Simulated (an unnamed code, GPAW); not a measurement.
# ethene-1,2-dithiol between two Pt chains: relaxation, then transmission at several levels, part 3 of 4

Wanted: T(E) of ethene-1,2-dithiol between two Pt chains at a relaxed geometry in two programs, beside the unrelaxed structure.

GPAW 26.7.0 and the unnamed code; unnamed-code plane waves; relaxation of the junction with the lead ends held (the session's first sound run).

So far, transmission at the Fermi level (one spin): step 3 (plane waves, PBE) 0.152.

**4. GPAW, dzp**

The script solves lead and junction separately, takes H and S in the orbital basis, and joins semi-infinite leads through their self-energies; the dzp basis is the working standard.

This step: GPAW LCAO, PAW setups; Landauer transmission from Green's functions with principal layers (ASE), zero bias (GPAW 26.7.0).

File run.py:

```python
import json
import numpy as np
from ase import Atoms
from ase.transport.calculators import TransportCalculator
from gpaw import GPAW, FermiDirac
from gpaw.lcao.tools import get_lcao_hamiltonian
from scipy.linalg import eigh

# The junction with lead layers at both ends, along the third cell vector
device = Atoms(
    ['Pt', 'Pt', 'Pt', 'Pt', 'Pt', 'Pt', 'Pt', 'Pt', 'S', 'H', 'C', 'C', 'H', 'S', 'Pt', 'Pt', 'Pt', 'Pt', 'Pt', 'Pt', 'Pt', 'Pt'],
    positions=[
        [4.71350, 4.50000, 1.20000],
        [4.71350, 4.50000, 3.60000],
        [4.71350, 4.50000, 6.00000],
        [4.71350, 4.50000, 8.40000],
        [4.71350, 4.50000, 10.80000],
        [4.71350, 4.50000, 13.20000],
        [3.74354, 4.47685, 15.39467],
        [4.55733, 4.50204, 17.70782],
        [3.46035, 4.49224, 19.59055],
        [6.20751, 4.50857, 20.97962],
        [4.07561, 4.49348, 21.18478],
        [5.37475, 4.50178, 21.69260],
        [3.24341, 4.48639, 21.89841],
        [5.98789, 4.50325, 23.28764],
        [4.88598, 4.49662, 25.16755],
        [5.69231, 4.49040, 27.48328],
        [4.71350, 4.50000, 29.67419],
        [4.71350, 4.50000, 32.07419],
        [4.71350, 4.50000, 34.47419],
        [4.71350, 4.50000, 36.87419],
        [4.71350, 4.50000, 39.27419],
        [4.71350, 4.50000, 41.67419]],
    cell=[[9.42699, 0.0, 0.0], [0.0, 9.0, 0.0], [0.0, 0.0, 42.87419]],
    pbc=True)

# One principal layer of the lead: the first 5 atoms of the device
lead = Atoms(
    ['Pt', 'Pt', 'Pt', 'Pt', 'Pt'],
    positions=[
        [4.71350, 4.50000, 1.20000],
        [4.71350, 4.50000, 3.60000],
        [4.71350, 4.50000, 6.00000],
        [4.71350, 4.50000, 8.40000],
        [4.71350, 4.50000, 10.80000]],
    cell=[[9.42699, 0.0, 0.0], [0.0, 9.0, 0.0], [0.0, 0.0, 12.0]],
    pbc=True)

settings = dict(mode='lcao', basis='dzp', xc='PBE', h=0.2,
                occupations=FermiDirac(0.1), maxiter=250,
                mixer=dict(beta=0.1, nmaxold=8, weight=100.0),
                convergence=dict(density=0.0001))
energies = np.arange(-2, 2 + 1e-9, 0.025)
eta = 0.0001
n1, n2 = 1, 1
# k and -k transmit alike, so half of the mesh across the current serves
mesh = [(i, j) for i in range(n1) for j in range(n2) if (i, j) <= (-i % n1, -j % n2)]
weights = np.array([1 if (i, j) == (-i % n1, -j % n2) else 2 for i, j in mesh]) / (n1 * n2)

# [... helper functions left out ...]
fermi_lead = ground_state(lead, (1, 1, 10), 'lead.txt')
fermi_device = ground_state(device, (1, 1, 2), 'device.txt')
# [... loop over the mesh left out, but for ...]
        # Shift the lead onto the potential of the device's first layer
        shift = ((H[:, 0, 0] - H0[:, 0, 0]) / S0[0, 0]).real.mean()
# [...]
kT = 8.617333e-5 * 300
bias = [0.1, 0.2, 0.5, 1.0, 1.5, 2.0]
# [... integrals and printing left out ...]
```

Launch:

```sh
$ OMP_NUM_THREADS=1 OPENBLAS_NUM_THREADS=1 python run.py
```

Numbers of over 12 decimals in the logs are rounded to 6 here.

Log:

```text
basis functions: device 494, principal layer 135
Fermi level: lead -4.5969 eV, device -4.3842 eV; lead shifted by 0.0036 eV
largest coupling past the next layer 8.09e-06 eV, largest misfit of the first layer 0.151 eV
  E-E_F (eV)   T (one spin)  [channel counts left out]
    -2.000    1.0702e+00
    -1.975    1.0668e+00
    -1.950    1.0638e+00
    -1.925    1.0611e+00
    -1.900    1.0586e+00
    -1.875    1.0561e+00
    -1.850    1.0534e+00
    -1.825    1.0505e+00
    -1.800    1.0470e+00
    -1.775    1.0429e+00
    -1.750    1.0380e+00
    -1.725    1.0321e+00
    -1.700    1.0249e+00
    -1.675    1.0164e+00
    -1.650    1.0062e+00
    -1.625    9.9446e-01
[...]
1.825    1.0662e-03
     1.850    1.0053e-03
     1.875    9.4438e-04
     1.900    8.8332e-04
     1.925    8.2196e-04
     1.950    7.6019e-04
     1.975    6.9790e-04
     2.000    6.3505e-04
conductance at 300 K: 0.15541 G0 a cell; thermopower 43.57 uV/K
current from the zero-bias T(E) at 0.1 V: 1.2429 uA
current from the zero-bias T(E) at 0.2 V: 2.7366 uA
current from the zero-bias T(E) at 0.5 V: 11.379 uA
current from the zero-bias T(E) at 1.0 V: 29.214 uA
current from the zero-bias T(E) at 1.5 V: 45.752 uA
current from the zero-bias T(E) at 2.0 V: 68.926 uA
```

This step gave:

```yaml
conductance: 0.1554 G₀
thermopower: 43.57 μV/K
largest_coupling_past_the_next_principal_layer: 8.09e-6 eV
largest_misfit_of_the_first_principal_layer: 0.1513 eV
shift_that_aligns_the_lead: 0.003644 eV
basis_functions_of_the_junction: 494
basis_functions_of_a_principal_layer: 135
transmission_at_the_fermi_level_one_spin: 0.1429
```

One spin. Table of transmission, zone mean by energy, zero at the Fermi level:

```
energy (eV)  transmission, zone mean
     -2.000                     1.07
     -1.800                     1.05
     -1.600                    0.982
     -1.400                    0.864
     -1.200                    0.695
     -1.000                     1.32
     -0.950                     1.46
     -0.800                    0.979
     -0.600                    0.658
     -0.400                    0.417
     -0.250                     1.06
     -0.200                    0.812
      0.000                    0.143
      0.200                    0.105
      0.400                    0.327
      0.475                    0.978
      0.600                   0.0961
      0.800                   0.0114
      1.000                  0.00541
      1.200                  0.00337
      1.400                  0.00232
      1.600                  0.00165
      1.800                  0.00113
      2.000                   6.4e-4
```

Not self-consistent under bias; the bias window is split evenly. Table of current through one cell, from the zero-bias transmission by bias:

```
bias (V)  current through one cell, from the zero-bias transmission (μA)
   0.100                                                            1.24
   0.200                                                            2.74
   0.500                                                            11.4
   1.000                                                            29.2
   1.500                                                            45.8
   2.000                                                            68.9
```

Transmission of the three most open eigenchannels against energy, zero at the Fermi level:

| energy (eV) | channel 1 | channel 2 | channel 3 |
| --- | --- | --- | --- |
| -2.000 | 0.956 | 0.113 | 7.2e-4 |
| -1.800 | 0.931 | 0.113 | 0.00332 |
| -1.600 | 0.831 | 0.120 | 0.0315 |
| -1.400 | 0.599 | 0.229 | 0.0363 |
| -1.200 | 0.434 | 0.254 | 0.00670 |
| -1.000 | 0.763 | 0.548 | 0.00428 |
| -0.800 | 0.796 | 0.173 | 0.00904 |
| -0.600 | 0.579 | 0.0670 | 0.0117 |
| -0.400 | 0.372 | 0.0337 | 0.0113 |
| -0.200 | 0.774 | 0.0299 | 0.00863 |
| 0.000 | 0.132 | 0.00996 | 8.5e-4 |
| 0.200 | 0.0928 | 0.0126 | 1.0e-4 |
| 0.400 | 0.312 | 0.0151 | 8.4e-6 |
| 0.600 | 0.0744 | 0.0217 | 1.2e-6 |
| 0.800 | 0.0114 | 6.6e-11 | 1.0e-11 |
| 1.000 | 0.00541 | 6.6e-11 | 0 |
| 1.200 | 0.00337 | 6.6e-11 | 0 |
| 1.400 | 0.00232 | 6.6e-11 | 0 |
| 1.600 | 0.00165 | 6.9e-11 | 0 |
| 1.800 | 0.00113 | 7.6e-11 | 0 |
| 2.000 | 6.4e-4 | 1.0e-10 | 0 |

At the Fermi level T is 0.143 against 0.152 in plane waves. Couplings past the next layer reach 8.1e-6 eV, small enough to drop; the matrix elements of the cell's first layer differ from the bulk lead's by up to 0.15 eV. That layer keeps its own values in the calculation, and only beyond it is the lead taken as perfect. The Fermi levels of lead and junction count from different zeros of potential, one for each periodic cell; with both set to zero, the small remaining shift is what aligns them. Without spin-orbit coupling, which is large for these atoms, channel counts and T are those of the scalar-relativistic bands. By hand: G = 0.1554 × 77.48 μS = 12.0 μS, a resistance of 83.0 kΩ; at 0.1 V a linear junction would pass 1.20 μA, and the integral over the bias window gives 1.24 μA. Mott's formula, S = -(π²/3)(k_B²T/e) d ln T/dE, has the prefactor 7.33 μV/K·eV at 300 K; T = 0.1635 at -0.025 eV and 0.1282 at 0.025 eV give a slope of -4.87 per eV and S = 35.7 μV/K, beside 43.6 μV/K from the thermal integral, which interpolates the same grid.

**5. GPAW, szp: basis = "szp(dzp)"**

One radial function a shell plus polarisation makes the matrices smaller; the question is what that costs.

Edit run.py of step 4 so:

```diff
@@ -49,3 +49,3 @@
 
-settings = dict(mode='lcao', basis='dzp', xc='PBE', h=0.2,
+settings = dict(mode='lcao', basis='szp(dzp)', xc='PBE', h=0.2,
                 occupations=FermiDirac(0.1), maxiter=250,
```

Log:

```text
basis functions: device 284, principal layer 75
Fermi level: lead -4.7229 eV, device -4.5871 eV; lead shifted by 0.0020 eV
largest coupling past the next layer 8.13e-06 eV, largest misfit of the first layer 0.167 eV
  E-E_F (eV)   T (one spin)  [channel counts left out]
    -2.000    9.8432e-01
    -1.975    9.8163e-01
    -1.950    9.7903e-01
[...]
1.975    3.0874e-04
     2.000    2.7279e-04
conductance at 300 K: 0.14282 G0 a cell; thermopower 34.46 uV/K
current from the zero-bias T(E) at 0.1 V: 1.1379 uA
current from the zero-bias T(E) at 0.2 V: 2.4827 uA
current from the zero-bias T(E) at 0.5 V: 10.735 uA
current from the zero-bias T(E) at 1.0 V: 30.183 uA
current from the zero-bias T(E) at 1.5 V: 42.264 uA
current from the zero-bias T(E) at 2.0 V: 63.313 uA
```

Numbers from this step:

| Item | Value |
| --- | --- |
| conductance | 0.1428 G₀ |
| thermopower | 34.46 μV/K |
| largest coupling past the next principal layer | 8.13e-6 eV |
| largest misfit of the first principal layer | 0.1669 eV |
| shift that aligns the lead | 0.002038 eV |
| basis functions of the junction | 284 |
| basis functions of a principal layer | 75 |
| transmission at the Fermi level (one spin) | 0.1328 |

The conductance, 0.143 G₀, lies 8.1 % below that of the dzp run.

**6. GPAW, sz: basis = "sz(dzp)"**

One function for each valence shell of the setup, as for a first survey of a large system.

Edit run.py of step 5 so:

```diff
@@ -49,3 +49,3 @@
 
-settings = dict(mode='lcao', basis='szp(dzp)', xc='PBE', h=0.2,
+settings = dict(mode='lcao', basis='sz(dzp)', xc='PBE', h=0.2,
                 occupations=FermiDirac(0.1), maxiter=250,
```

Log:

```text
basis functions: device 210, principal layer 60
Fermi level: lead -4.7379 eV, device -4.6236 eV; lead shifted by 0.0045 eV
largest coupling past the next layer 8.11e-06 eV, largest misfit of the first layer 0.063 eV
  E-E_F (eV)   T (one spin)  [channel counts left out]
    -2.000    1.0206e+00
    -1.975    1.0171e+00
    -1.950    1.0136e+00
[...]
1.975    3.4591e-05
     2.000    5.0524e-05
conductance at 300 K: 0.15746 G0 a cell; thermopower 31.33 uV/K
current from the zero-bias T(E) at 0.1 V: 1.2588 uA
current from the zero-bias T(E) at 0.2 V: 2.7744 uA
current from the zero-bias T(E) at 0.5 V: 12.786 uA
current from the zero-bias T(E) at 1.0 V: 32.187 uA
current from the zero-bias T(E) at 1.5 V: 51.258 uA
current from the zero-bias T(E) at 2.0 V: 78.177 uA
```

This step gave:

- conductance: 0.1575 G₀
- thermopower: 31.33 μV/K
- largest coupling past the next principal layer: 8.11e-6 eV
- largest misfit of the first principal layer: 0.06305 eV
- shift that aligns the lead: 0.004476 eV
- basis functions of the junction: 210
- basis functions of a principal layer: 60
- transmission at the Fermi level (one spin): 0.1451

One spin. Transmission, zone mean against energy, zero at the Fermi level:

energy (eV), transmission, zone mean and a bar:
```
   -2.000       1.02 ###################
   -1.900       1.01 ##################
   -1.800       0.99 ##################
   -1.700       0.96 #################
   -1.600       0.92 #################
   -1.500       0.86 ################
   -1.400       0.80 ###############
   -1.300       0.70 #############
   -1.200       0.50 #########
   -1.100       0.45 ########
   -1.000       0.88 ################
   -0.900       1.46 ###########################
   -0.825       1.65 ##############################
   -0.800       1.64 ##############################
   -0.700       1.27 #######################
   -0.600       0.86 ################
   -0.500       0.48 #########
   -0.400       0.47 #########
   -0.300       0.75 ##############
   -0.250       1.17 #####################
   -0.200       0.81 ###############
   -0.100       0.27 #####
    0.000       0.15 ###
    0.100       0.13 ##
    0.200       0.21 ####
    0.300       0.77 ##############
    0.325       1.00 ##################
    0.400       0.22 ####
    0.500       0.03 #
    0.600       0.01 
    0.700       0.01 
    0.800       0.00 
    0.900       0.00 
    1.000       0.00 
    1.100       0.00 
    1.200       0.00 
    1.300       0.00 
    1.400       0.00 
    1.500       0.00 
    1.600       0.00 
    1.700       0.00 
    1.800       0.00 
    1.900       0.00 
    2.000       0.00
```

The conductance, 0.157 G₀, lies 1.3 % above that of the dzp run.

**7. LDA in the dzp basis: xc = "LDA"**

Back in the dzp basis, the functional changes from PBE to LDA, to set the spread between functionals beside that between bases.

Edit run.py of step 6 so:

```diff
@@ -49,3 +49,3 @@
 
-settings = dict(mode='lcao', basis='sz(dzp)', xc='PBE', h=0.2,
+settings = dict(mode='lcao', basis='dzp', xc='LDA', h=0.2,
                 occupations=FermiDirac(0.1), maxiter=250,
```

Log:

```text
basis functions: device 494, principal layer 135
Fermi level: lead -4.9178 eV, device -4.6858 eV; lead shifted by 0.0023 eV
largest coupling past the next layer 8.32e-06 eV, largest misfit of the first layer 0.166 eV
  E-E_F (eV)   T (one spin)  [channel counts left out]
    -2.000    1.0602e+00
    -1.975    1.0568e+00
    -1.950    1.0539e+00
[...]
1.975    6.2931e-04
     2.000    5.6320e-04
conductance at 300 K: 0.14954 G0 a cell; thermopower 49.96 uV/K
current from the zero-bias T(E) at 0.1 V: 1.2036 uA
current from the zero-bias T(E) at 0.2 V: 2.6992 uA
current from the zero-bias T(E) at 0.5 V: 11.508 uA
current from the zero-bias T(E) at 1.0 V: 27.452 uA
current from the zero-bias T(E) at 1.5 V: 44.32 uA
current from the zero-bias T(E) at 2.0 V: 68.954 uA
```

This step gave:

* conductance: 0.1495 G₀
* thermopower: 49.96 μV/K
* largest coupling past the next principal layer: 8.32e-6 eV
* largest misfit of the first principal layer: 0.1658 eV
* shift that aligns the lead: 0.002328 eV
* basis functions of the junction: 494
* basis functions of a principal layer: 135
* transmission at the Fermi level (one spin): 0.1353

One spin. Table of transmission, zone mean by energy, zero at the Fermi level:

energy (eV), transmission, zone mean and a bar:
```
   -2.000       1.06 ####################
   -1.900       1.05 ####################
   -1.800       1.04 ####################
   -1.700       1.02 ####################
   -1.600       1.00 ###################
   -1.500       0.96 ##################
   -1.400       0.87 #################
   -1.300       0.74 ##############
   -1.200       0.72 ##############
   -1.100       1.06 ####################
   -1.000       1.38 ##########################
   -0.950       1.56 ##############################
   -0.900       1.46 ############################
   -0.800       1.03 ####################
   -0.700       0.78 ###############
   -0.600       0.64 ############
   -0.500       0.41 ########
   -0.400       0.37 #######
   -0.300       0.64 ############
   -0.225       1.05 ####################
   -0.200       0.91 #################
   -0.100       0.31 ######
    0.000       0.14 ###
    0.100       0.10 ##
    0.200       0.09 ##
    0.300       0.12 ##
    0.400       0.25 #####
    0.500       1.01 ###################
    0.600       0.11 ##
    0.700       0.03 #
    0.800       0.01 
    0.900       0.01 
    1.000       0.01 
    1.100       0.00 
    1.200       0.00 
    1.300       0.00 
    1.400       0.00 
    1.500       0.00 
    1.600       0.00 
    1.700       0.00 
    1.800       0.00 
    1.900       0.00 
    2.000       0.00
```

The conductance, 0.150 G₀, lies 3.8 % below that of the dzp run.

**8. The structure as built: geometry = "as built"**

The dzp basis with PBE on the structure as first built shows what the relaxation was worth.

Edit run.py of step 7 so:

```diff
@@ -18,12 +18,12 @@
         [4.71350, 4.50000, 13.20000],
-        [3.74354, 4.47685, 15.39467],
-        [4.55733, 4.50204, 17.70782],
-        [3.46035, 4.49224, 19.59055],
-        [6.20751, 4.50857, 20.97962],
-        [4.07561, 4.49348, 21.18478],
-        [5.37475, 4.50178, 21.69260],
-        [3.24341, 4.48639, 21.89841],
-        [5.98789, 4.50325, 23.28764],
-        [4.88598, 4.49662, 25.16755],
-        [5.69231, 4.49040, 27.48328],
+        [4.71350, 4.50000, 15.60000],
+        [4.71350, 4.50000, 18.00000],
+        [3.25000, 4.50000, 19.83866],
+        [6.02639, 4.50000, 20.62641],
+        [4.04688, 4.50000, 21.37522],
+        [5.38012, 4.50000, 21.49896],
+        [3.40061, 4.50001, 22.24778],
+        [6.17699, 4.50001, 23.03553],
+        [4.71350, 4.50000, 24.87419],
+        [4.71350, 4.50000, 27.27419],
         [4.71350, 4.50000, 29.67419],
@@ -49,3 +49,3 @@
 
-settings = dict(mode='lcao', basis='dzp', xc='LDA', h=0.2,
+settings = dict(mode='lcao', basis='dzp', xc='PBE', h=0.2,
                 occupations=FermiDirac(0.1), maxiter=250,
```

Log:

```text
basis functions: device 494, principal layer 135
Fermi level: lead -4.5969 eV, device -4.4122 eV; lead shifted by -0.0010 eV
largest coupling past the next layer 8.09e-06 eV, largest misfit of the first layer 0.069 eV
  E-E_F (eV)   T (one spin)  [channel counts left out]
    -2.000    6.2624e-01
    -1.975    6.2842e-01
    -1.950    6.3182e-01
[...]
1.975    1.1604e-02
     2.000    1.2078e-02
conductance at 300 K: 0.91227 G0 a cell; thermopower -18.34 uV/K
current from the zero-bias T(E) at 0.1 V: 7.0381 uA
current from the zero-bias T(E) at 0.2 V: 13.902 uA
current from the zero-bias T(E) at 0.5 V: 32.239 uA
current from the zero-bias T(E) at 1.0 V: 60.96 uA
current from the zero-bias T(E) at 1.5 V: 84.583 uA
current from the zero-bias T(E) at 2.0 V: 105.96 uA
```

This step gave:

```yaml
conductance: 0.9123 G₀
thermopower: -18.34 μV/K
largest_coupling_past_the_next_principal_layer: 8.09e-6 eV
largest_misfit_of_the_first_principal_layer: 0.06939 eV
shift_that_aligns_the_lead: -0.001031 eV
transmission_at_the_fermi_level_one_spin: 0.9238
```

The conductance, 0.912 G₀, lies a factor of 5.9 above that of the dzp run.

**9. Cost and result by level**

Times are wall times on the hardware named with each run. Results by setting:

| no. | run | conductance (G₀) | time | memory (GiB) |
| --- | --- | --- | --- | --- |
| 1 | pw PBE | 0.1596 | 2.6 min | 6 |
| 2 | dzp | 0.1554 | - | - |
| 3 | szp | 0.1428 | - | - |
| 4 | sz | 0.1575 | - | - |
| 5 | dzp LDA | 0.1495 | - | - |
| 6 | asbuilt | 0.9123 | - | - |

(Part 3 of 4 ends here.)

[Logs are printed without paths, hosts, clocks, repeated set-up lines and the standing remarks that a program may print on its own settings, such as how far it seeks lower states.]

[Hosts, paths, dates, database ids (printed as entryN), source tags and the programs' standing remarks are cut or masked in the printed files.]
